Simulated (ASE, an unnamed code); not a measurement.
# 1/2<111> screw dislocation dipole in a Li-W solid solution (120 atoms): cheaper and dearer calculations compared, part 2 of 2

One fixed geometry of 1/2<111> screw dislocation dipole in a Li-W solid solution (120 atoms) is solved on a ladder of settings. A setting counts as converged where the r.m.s. difference of forces stays under 1 % of the r.m.s. force.

unnamed code; Kohn-Sham DFT, PBE, PAW (set soft_2), plane waves.

The cell: 76 Li and 44 W. The cell is under 6 Å thick along one periodic direction. The host structure and its lattice constant were typed by rule, without a check against the phase diagram. No spin–orbit coupling is included.

So far. Step 3 (Support functions low): Forces differ from the reference by 0.44 meV/Å r.m.s., 0.057 % of their size, well within a tolerance of 1 %; the energy by -0.40 meV/atom.

## Step 4: Γ point alone

Dropping to Γ tests how far the cell itself samples the zone.

This step: Kohn-Sham DFT, PBE, PAW (set soft_2), plane waves (unnamed code).

Contents of input.yaml:

```yaml
crystal:
  lattice:
    - [33.13866, 0.0, 0.0]
    - [0.0, 23.91577, -1.46455]
    - [0.0, 0.0, 2.92907]
  atoms:
    [... the 120 atom lines of step 2 ...]
kpoints:
  mp_grid: { grid: [1, 1, 1] }
hamiltonian:
  xc: pbe
scf:
  occupations: { method: fermi_dirac, width: 0.1 }
output:
  forces: true
  stress: true
  populations: true
  dos:
    method: { smearing: { sigma: 0.15 } }
    de: 0.1
    projected: { site_lists: { Li: [Li], W: [W] } }
  eigenvalues: true
```

Run with:

```
$ dft run input.yaml --threads 4 --pin off --max-ram 8192MiB --backend cpu --events-out ev --progress --plain --runs-dir out
```

Numbers of over 12 decimals in the logs are rounded to 6 here.

What it wrote:

```text
[...]
Crystal: 120 atoms, lattice volume = 2321.395 Å³
Basis set: ecut = 420 eV, 45177 PW (Γ), exchange–correlation on 450×324×40 points (8 copies of the dense FFT grid, shifted against one another)
Bands: 542, of which v1, the nominal top of the filled ones, is band 422 counted from 1 (421 counted from 0)
Symmetry: 1 space group operations
[...]
k-points: 1
[...]
SCF iter   1: F=—  HF=-472562.105126 eV  |F-HF|=—  |Δ(HF+E_count)|=         —  Δρ=5.69e-2  dr2=2.29e2  ethr=1.77e-3  ⟨swp⟩=7.0  Hψ=2321  notcnv=0
[...]
SCF iter  11: F=-472550.209352 eV  HF=-472550.209352 eV  |F-HF|=2.84e-8  |Δ(HF+E_count)|=   1.80e-8  Δρ=6.05e-7  dr2=3.66e-8  ethr=1.18e-11  ⟨swp⟩=8.0  Hψ=1808  notcnv=0
SCF 1 converged in 11 iterations: F = -472550.209352 eV  dr2 = 3.66e-8
[...]
SCF converged after 11 iterations
Free energy (F): -472550.209352 eV
[...]
Internal energy: -472547.889930 eV  (E = F + TS)
E sigma→0 (E₀):  -472549.049641 eV
Entropy (-TS):   -2.319422 eV (-19.329 meV/atom)
Fermi energy:    6.479423 eV
[...]
--- Forces (eV/Å), atoms counted from 1 ---
  atom   1  Li    -0.06469231    -0.10828094    -0.04504079
  atom   2  Li    -0.04106916    -0.01908186     0.00915843
  atom   3  Li    -0.07465157    -0.02732306    -0.00159149
  atom   4  Li     0.05560565    -0.03076583     0.01995644
  atom   5  Li    -0.02527549    -0.02031034    -0.01692161
  atom   6  W      0.84812495    -0.98826419     1.17404898
  atom   7  W     -0.81902663     0.44932723     0.05682507
  atom   8  W      0.42556393    -0.46707020     0.71448485
  atom   9  W     -0.43269011    -0.54246907    -0.98727125
  atom  10  Li     0.33066369    -0.28589024    -0.00678824
  atom  11  Li     0.40513756     0.30973202    -0.00582538
  atom  12  Li     0.05034900    -0.05449683     0.02672830
  atom  13  Li     0.05235485    -0.34841026    -0.01778745
  atom  14  W     -0.36497127     0.10526538    -0.73453177
[...]
atom 119  W     -0.40153671     0.11789556    -1.00720341
  atom 120  Li    -0.36969957    -0.21846672    -0.00669956
  max |Σ_I F_I| component: 1.20e-4 eV/Å
--- Stress (GPa, compression-positive) ---
        4.760492       0.530609       0.295342
        0.530609       4.787606      -0.476067
        0.295342      -0.476067     -55.971223
  P = ⅓ Tr σ = -15.4744 GPa (-154.744 kbar)
--- Band table (eV) ---
[...]
--- Löwdin populations: 120 sites ---
  site symbol       q [e]
     0     Li      3.0142
     1     Li      2.9306
     2     Li      3.0135
[...]
119     Li      2.9192
  spilling = 0.011474 (of n_electrons = 844.000000)
```

The job ended after 56 s (4 threads of Arm Neoverse V2, shared host; peak memory 3.5 GiB).

Forces differ from the reference by 753 meV/Å r.m.s., 96 % of their size, far over a tolerance of 1 %; the energy by -1153 meV/atom and the pressure by -1.2 GPa. The setting is coarser than the default on purpose.

## Step 5: Cutoff 300 eV

A lower cutoff means fewer plane waves; the question is what that does to the forces. It goes from 420 to 300 eV.

Edit input.yaml of step 4 so:

```diff
@@ -8,3 +8,3 @@
 kpoints:
-  mp_grid: { grid: [1, 1, 1] }
+  mp_grid: { grid: [1, 1, 7] }
 hamiltonian:
@@ -22 +22,3 @@
   eigenvalues: true
+basis:
+  ecutwfc: "300 eV"
```

What it wrote:

```text
Warning: basis.ecutwfc = 300 eV is below the records' recommended 420 eV, and the density's cutoff is lower with it unless basis.ecutrho_ratio is high enough to keep the records' density cutoff: compare with a run at a higher cutoff
[...]
Crystal: 120 atoms, lattice volume = 2321.395 Å³
Basis set: ecut = 300 eV, 27287 PW (Γ), exchange–correlation on 384×288×36 points (8 copies of the dense FFT grid, shifted against one another)
Bands: 542, of which v1, the nominal top of the filled ones, is band 422 counted from 1 (421 counted from 0)
Symmetry: 1 space group operations
[...]
k-points: 4 of 7 (time reversal used)
[...]
SCF iter   1: F=—  HF=-472410.232268 eV  |F-HF|=—  |Δ(HF+E_count)|=         —  Δρ=7.79e-3  dr2=1.90e1  ethr=1.77e-3  ⟨swp⟩=7.0  Hψ=8815  notcnv=0
[...]
SCF iter  10: F=-472409.778251 eV  HF=-472409.778251 eV  |F-HF|=1.37e-8  |Δ(HF+E_count)|=   1.01e-8  Δρ=5.55e-7  dr2=2.07e-8  ethr=1.18e-11  ⟨swp⟩=7.8  Hψ=6828  notcnv=0
SCF 1 converged in 10 iterations: F = -472409.778251 eV  dr2 = 2.07e-8
[...]
SCF converged after 10 iterations
Free energy (F): -472409.778251 eV
[...]
Internal energy: -472406.571364 eV  (E = F + TS)
E sigma→0 (E₀):  -472408.174807 eV
Entropy (-TS):   -3.206887 eV (-26.724 meV/atom)
Fermi energy:    6.889248 eV
[...]
--- Forces (eV/Å), atoms counted from 1 ---
  atom   1  Li    -0.23563260     0.21725418    -0.12607182
  atom   2  Li     0.38926571    -0.10375598    -0.06354592
  atom   3  Li    -0.04658421    -0.05706168     0.00628144
  atom   4  Li     0.04022425    -0.05085203     0.02121094
  atom   5  Li    -0.00731717     0.02289494    -0.02325909
  atom   6  W      0.03165315     0.15530277     0.67080313
  atom   7  W     -2.68979070     1.45314316     0.01688412
  atom   8  W      1.67812015     2.06071581     0.29204661
  atom   9  W     -1.79943895     2.16151363    -0.38918399
  atom  10  Li    -0.08245191     0.41463284     0.06575350
  atom  11  Li    -0.26020003    -0.14773293     0.00719412
  atom  12  Li     0.21059544     0.24934717     0.09717129
  atom  13  Li     0.02141601     0.35758166    -0.02668541
  atom  14  W      2.76197286     0.07750349    -0.28935415
[...]
atom 119  W     -2.34018320     0.09723694    -0.38018933
  atom 120  Li     0.27643351     0.23319500    -0.03033627
  max |Σ_I F_I| component: 4.23e-5 eV/Å
--- Stress (GPa, compression-positive) ---
      -11.042036       1.086162       0.224527
        1.086162     -11.384018      -0.148515
        0.224527      -0.148515     -20.540391
  P = ⅓ Tr σ = -14.3221 GPa (-143.221 kbar)
--- Band table (eV) ---
[...]
--- Löwdin populations: 120 sites ---
  site symbol       q [e]
     0     Li      2.8270
     1     Li      2.7943
     2     Li      2.8980
[...]
119     Li      2.7263
  spilling = 0.016906 (of n_electrons = 844.000000)
```

The job ended after 5.3 min (4 threads; peak memory 5 GiB; 20 min of CPU time).

The program notes that the cutoff lies under the one recommended for these potentials.

Forces differ from the reference by 1.3 meV/Å r.m.s., 0.16 % of their size, well within a tolerance of 1 %; the energy by +17 meV/atom. The setting is coarser than the default on purpose.

## Step 6: All settings compared

Differences are against the plane-wave reference (Kohn-Sham DFT, PBE, PAW (set soft_2), plane waves), whose r.m.s. force component is 0.781 eV/Å. Energies are set beside the reference only for runs with its functional, potentials and electron count. The program adds a Pulay correction for the finite basis to its stress, so pressure follows the cutoff otherwise than in a code without one. Times are for 4 threads of Arm Neoverse V2, shared host. The reference's time includes the DOS, ELF and grids, which some other runs skip.

```csv
run,"Δ force, r.m.s. (meV/Å)",share of r.m.s. force (%),Δ energy (meV/atom),Δ pressure (GPa),cycles,time,host memory (GiB)
reference,-,-,-,-,10,13 min,6.9
support functions low,0.443,0.0567,-0.404,0.0034,9,3.1 min,4.6
Γ point alone,753,96.4,-1153,-1.16,11,56 s,3.5
cutoff 300 eV,1.27,0.163,16.9,-0.0059,10,5.3 min,5.0
```

## Step 7: What the reference run shows

The comparisons rest on this run, so its electronic structure is set out here.

Length of the force by element:

```csv
element,coordination,atoms,mean length of the force (eV/Å),spread,least,most
Li,all,76,0.283,0.141,0.0117,0.544
W,all,44,2.00,0.910,0.199,3.37
```

States in the cell by windows of 1 eV, zero at the Fermi level; the larger projections on atomic orbitals stand beside the total:

```csv
from (eV),to (eV),total,W d,Li s,W s
-18,-8,0.0,0.0,0.0,0.0
-8,-7,0.3,0.0,0.0,0.2
-7,-6,2.9,0.1,0.4,2.4
-6,-5,7.9,0.6,1.5,5.8
-5,-4,16.1,3.4,2.9,9.6
-4,-3,31.9,15.1,5.0,11.3
-3,-2,66.4,43.4,14.7,7.0
-2,-1,113.8,86.8,18.7,4.5
-1,0,104.2,73.5,14.9,5.7
0,1,85.2,54.9,10.3,3.3
1,2,83.2,61.6,7.6,2.7
```

The curve was stored every 0.10 eV, coarse against its broadening of 0.08 eV, so these counts are rough.

The stored curve holds about 344 of the 844 electrons; the rest, give or take the few that broadening carries across the Fermi level, lie in deeper levels below its range.

The levels nearest the highest filled one (over half full), pooled over k-points and spins:

```csv
level less the highest filled one (eV),occupation
-0.0318,1.19
-0.0267,1.17
-0.0188,1.13
-0.0117,1.09
-0.0078,1.07
0,1.03
0.0069,0.998
0.0109,0.978
0.0119,0.973
0.0149,0.958
0.0169,0.948
0.0304,0.881
```

Valence density in the ab plane at fractional z = 0.513, with atoms of Li and W within 0.2 Å of it. It is the smooth field of the valence electrons, not physical close to the nuclei.

Values in e/Å³, 13 rows by 16 columns, each cell a mean:
```
0.3 0.6 1.4 0.3 0.1 0.1 0.1 0.1 0.1 0.1 0.4 0.1 0.1 0.1 0.1 0.1
1.2 1.4 0.2 0.2 0.2 0.1 0.5 0.1 0.1 0.1 0.1 0.1 0.1 0.1 1.3 0.2
0.1 0.1 0.1 0.1 0.3 0.7 0.0 0.1 0.1 0.1 0.7 0.1 0.3 0.8 0.2 0.1
0.6 0.9 0.1 0.1 0.1 0.1 0.1 0.1 0.9 2.0 0.2 0.1 0.1 0.3 2.5 1.2
0.3 0.2 0.1 0.1 0.1 0.1 0.1 0.1 0.4 0.8 0.3 0.1 0.1 0.1 1.0 0.5
0.7 0.1 0.1 0.1 0.1 0.2 0.1 0.2 0.1 0.1 1.4 0.2 0.1 0.1 0.2 0.1
0.1 0.1 0.0 1.3 0.4 0.1 0.1 0.1 0.1 0.1 0.1 0.7 0.7 0.4 3.2 1.4
0.2 0.1 0.1 0.1 0.2 0.2 0.1 0.4 0.2 0.3 2.5 0.9 0.2 0.3 0.2 0.1
0.1 0.1 0.1 1.0 0.6 0.3 1.2 0.3 0.2 0.2 0.6 0.5 0.4 0.3 1.6 0.7
0.1 0.1 0.1 1.1 0.6 0.3 1.5 0.5 0.3 0.3 0.4 0.5 0.4 0.3 1.9 0.9
0.4 0.1 1.0 0.1 0.1 0.1 0.1 0.7 0.5 0.5 3.2 1.1 0.1 0.1 0.1 0.1
0.3 0.3 0.1 0.1 0.0 0.1 1.7 0.1 0.1 0.1 0.1 0.1 0.1 0.1 1.5 0.2
0.2 0.7 2.2 0.4 0.1 0.1 0.1 0.1 0.1 0.1 1.0 0.1 0.1 0.1 0.1 0.1
```
Columns run along a (16.0 Å, from fractional 0.52 to 1.00 of the cell), rows up along b (24.0 Å). Atoms in or near the plane, at fractional coordinates: Li at (0.96, 0.10), Li at (0.83, 0.00), W at (0.96, 0.30), W at (0.83, 0.20), Li at (0.71, 0.10), W at (0.96, 0.50), W at (0.96, 0.70), Li at (0.83, 0.60), Li at (0.63, 0.50), Li at (0.96, 0.90), Li at (0.54, 0.70).

ELF in the ab plane at fractional z = 0.513, with atoms of Li and W within 0.2 Å of it. It is the smooth field of the valence electrons, not physical close to the nuclei.

Ten even steps from '0' (0.29 × 1e-1) to '9' (9.00 × 1e-1), each cell a mean:
```
34433334553033126641002565544334335554234321
12224564322234455666542112344223433344444555
48601320000245555556640131022256752244444566
33333233333322245664332223455433222344555544
24542123421477522311540145422345420000342037
34333334444343234421111355554444443234554212
65543533454234322323432233344213412576322466
65643434665234322323443333344214520454101367
33333333432234444432222343333323455555666432
44322322233211234300210232477632455445664003
23333333333344332222224554323323456555544322
25412444334455116511565333455310013430264014
14302455555555214412676322455532234531243136
44321124565321223445566653112136763212445544
45510000341011014443334552058402420000344433
33322233444444333223542233333334444432233344
37611443223442257643534676313443345422676424
12223444444344344323432344334444444322343235
44323322453455533443233443333223311321344433
65423322342555632442124542234323411540144322
22223333333343333444432222233443333333333455
49811322332235420024410696023323322454201355
22123443333333334455543222334322234433334556
24432333442155204631002665433334336556323210
```
Columns run along a (16.0 Å, from fractional 0.20 to 0.68 of the cell), rows up along b (24.0 Å). Atoms in or near the plane, at fractional coordinates: Li at (0.46, 0.10), Li at (0.33, 0.00), Li at (0.63, 0.50), Li at (0.50, 0.40), W at (0.33, 0.20), Li at (0.21, 0.10), Li at (0.38, 0.50), Li at (0.21, 0.30), Li at (0.54, 0.70), Li at (0.21, 0.50), W at (0.21, 0.70), Li at (0.21, 0.90).

Within 0.4 eV of the Fermi level the largest share is W d (77 % of the projected weight).

## Step 8: Structure statistics

These statistics describe the geometry on which the runs were made.

Density 6.16 g/cm³, 19.34 Å³ an atom.

g(r), total and by pair (bins of 0.2 Å):

```csv
r (Å),total,Li-Li,Li-W,W-W
2.70,0.10,0.04,0.14,0.12
2.90,6.44,7.79,4.19,10.18
3.10,0.78,0.68,0.87,0.72
3.30,2.35,2.56,2.17,2.33
3.50,1.42,1.51,1.17,2.00
3.70,0.09,0.07,0.08,0.14
3.90,0.03,0.00,0.06,0.07
4.10,0.01,0.00,0.02,0.00
4.30,0.03,0.02,0.05,0.05
4.50,0.16,0.20,0.12,0.14
4.70,2.23,2.11,2.38,2.08
4.90,1.49,1.54,1.44,1.50
5.10,0.16,0.15,0.17,0.19
5.30,0.33,0.30,0.38,0.26
5.50,2.47,2.35,2.63,2.27
5.70,2.97,3.03,2.98,2.81
5.90,1.58,1.80,1.18,2.32
6.10,0.19,0.19,0.18,0.21
6.30,0.08,0.10,0.08,0.07
6.50,0.18,0.17,0.19,0.23
6.70,0.46,0.47,0.46,0.45
6.90,0.32,0.28,0.34,0.38
7.10,0.39,0.46,0.35,0.30
7.30,2.25,2.21,2.31,2.24
7.50,2.55,2.47,2.71,2.26
7.70,1.18,1.12,1.25,1.13
7.90,0.33,0.33,0.35,0.25
```

The surroundings of Li3, picked at random, nearest first, numbered as they follow in the input and with coordinates relative to it.

```csv
atom,x,y,z,distance (Å),Fx,Fy,Fz (eV/Å)
Li3,0.00,0.00,0.00,0.00,-0.05,-0.06,0.01
Li4,2.72,0.04,0.98,2.89,0.04,-0.05,0.02
Li83,1.36,-2.39,-0.93,2.90,0.01,0.07,-0.01
Li13,1.32,2.41,-0.92,2.90,0.02,0.36,-0.03
Li3,0.00,0.00,-2.93,2.93,-0.05,-0.06,0.01
Li3,0.00,0.00,2.93,2.93,-0.05,-0.06,0.01
Li82,-1.44,-2.39,0.90,2.94,-0.24,0.08,0.09
Li12,-1.43,2.39,1.00,2.96,0.21,0.25,0.10
Li16,-2.81,0.02,-0.98,2.98,-0.30,-0.17,-0.03
Li4,2.72,0.04,-1.95,3.35,0.04,-0.05,0.02
Li12,-1.43,2.39,-1.93,3.39,0.21,0.25,0.10
Li83,1.36,-2.39,2.00,3.40,0.01,0.07,-0.01
Li13,1.32,2.41,2.01,3.41,0.02,0.36,-0.03
Li16,-2.81,0.02,1.95,3.42,-0.30,-0.17,-0.03
Li82,-1.44,-2.39,-2.03,3.45,-0.24,0.08,0.09
```

## Step 9: What came out

| Property | Result |
| --- | --- |
| free energy per atom | -3936.7650 eV/atom |
| density | 6.163 g/cm³ |
| pressure | -14.32 GPa |
| r.m.s. force component | 0.781 eV/Å |
| wall time of the 4 DFT runs | 22 min |

In words: No finished run tests a higher cutoff or a denser k-mesh on its own, so convergence there is open, and in a cell without a clear gap sampling can be the largest error. Of the numerical variants, support functions low (0.057 %) and cutoff 300 eV (0.16 %) stay within 1 % of the reference; Γ point alone (96 %) lies over 1 %. Differences between support functions and plane waves include what basis error the plane-wave run still has.

147 levels are partly filled, by over 2 % (on the run's k-points), as in a metal.

Caveats: The geometry was built by rule, was displaced at random and isn't relaxed at this level: its force components are 0.78 eV/Å r.m.s. The stress is far from hydrostatic: its diagonal is -11.0, -11.4, -20.5 GPa, compression counted positive. The pressure of -14 GPa shows the cell to be stretched for this functional.

[Logs are printed without paths, hosts, clocks, repeated set-up lines and the standing remarks that a program may print on its own settings, such as how far it seeks lower states.]

[Hosts, paths, dates, database ids (printed as entryN), source tags and the programs' standing remarks are cut or masked in the printed files.]
